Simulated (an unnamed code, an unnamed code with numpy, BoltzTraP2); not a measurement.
# NaCuBr2 (invented, CuAu-ordered zincblende type): electron mobility, acoustic against temperature, fitted and tested on a withheld row

System: NaCuBr2 (invented, CuAu-ordered zincblende type), 1 Na, 1 Cu and 2 Br in the cell, space group P-4m2. Cell as run: a = 4.297, b = 4.297, c = 6.277 Å, angles 90.0, 90.0, 90.0°, 4 atoms. From the study “What limits the mobility in NaCuBr2 (invented, CuAu-ordered zincblende type)”.

Method: DFT PBE, scalar-relativistic, plane waves, PAW (unnamed code). Settings shared by all rows: cutoff 420 eV. The relaxation-time mobilities include in-scattering, computed again from the inputs after a first pass without it. The continuum model cannot tell whether a carrier traps itself on a few atoms, as holes do in many halides and oxides. Two models stand side by side: the polaron model dresses the carrier and counts polar modes alone, while the relaxation-time model keeps the bare mass and adds acoustic and impurity scattering, so their mobilities need not agree. Hellwarth's formula also reads low where kT is well under the phonon energy, by about 3kT/2ħω. These are closed-form models on parabolic, isotropic bands, good for trends.

Models at n = N_ionised = 1e16 cm^-3; no intervalley or optical deformation scattering.

The table, with one value held back:

| temperature (K) | electron mobility, acoustic (cm²/Vs) |
| --- | --- |
| 100 | 20600 |
| 150 | 11200 |
| 200 | 7290 |
| 300 | ? |
| 400 | 2580 |
| 500 | 1840 |
| 700 | 1110 |

What electron mobility, acoustic should the row at temperature = 300 K hold? Fit a suitable law to the other rows.

**Law.** Phonon-limited mobilities often follow a power of the temperature over a limited range, a straight line of ln μ against ln T. Only rows from 200 K up are used. In symbols, ln μ = c0 + c1 ln T, with electron mobility, acoustic in cm²/Vs.

**Fit.** Least squares on 4 rows: the means are 6.01388 for ln T and 7.81985 for ln μ; the sums about the means are Sxx = 0.841449 and Sxy = -1.26428. So c1 = Sxy/Sxx = -1.5025 and c0 = 7.81985 − c1 × 6.01388 = 16.856.

| temperature (K) | ln T | ln μ | computed | fit | computed − fit |
| --- | --- | --- | --- | --- | --- |
| 200 | 5.2983 | 8.8943 | 7290 | 7297.6 | -7.6 |
| 400 | 5.9915 | 7.8555 | 2580 | 2575.4 | 4.6 |
| 500 | 6.2146 | 7.5175 | 1840 | 1841.9 | -1.9 |
| 700 | 6.5511 | 7.0121 | 1110 | 1111.0 | -1.0 |

The exponent is c1 = -1.5, so μ goes as T^-1.5 over this range. This recovers the T^(−3/2) law that the deformation-potential formula has built in.

**Prediction.** At temperature = 300 K, ln T = 5.7038, the fit gives ln μ = 8.2860, so the law predicts 3968.1 cm²/Vs. The computed value is 3970 cm²/Vs, 1.9 above the prediction (under 0.1 % of it). The row lies between fitted rows, so this is an interpolation.

Wall times in the study that this comes from, which may hold more runs than are used here (PBE, NaCuBr2, 4 atoms), all on 2 threads of Arm Neoverse V2, shared host:

| program | run | k-mesh | cutoff | dense mesh | runs | wall time |
| --- | --- | --- | --- | --- | --- | --- |
| unnamed code | SCF | 4×4×4 | 420 eV | – | 1 | 1.9 s |
| unnamed code | cell relaxation | 4×4×4 | 420 eV | – | 1 | 12 s |
| unnamed code | cell relaxation | 6×6×6 | 420 eV | – | 2 | 17 to 24 s each |
| unnamed code | SCF, dense-mesh levels and bands, from a saved state | 6×6×6 | 420 eV | 14×14×10 | 1 | 35 s |
| unnamed code | SCF and states at listed k-points, from a saved state | 6×6×6 | 420 eV | – | 1 | 26 s |
| BoltzTraP2 | BoltzTraP2 interpolation and integration | – | – | 14×14×10 | 1 | 3.8 s |
| unnamed code | relaxation of atoms and states at listed k-points | 6×6×4 | 420 eV | – | 6 | 9 to 26 s each |
| unnamed code | SCF | 6×6×4 | 420 eV | – | 1 | 3.5 s |
| unnamed code | DFPT phonons | 6×6×6 | 420 eV | – | 1 | 2.9 min |

[Hosts, paths, dates, database ids (printed as entryN), source tags and the programs' standing remarks are cut or masked in the printed files.]
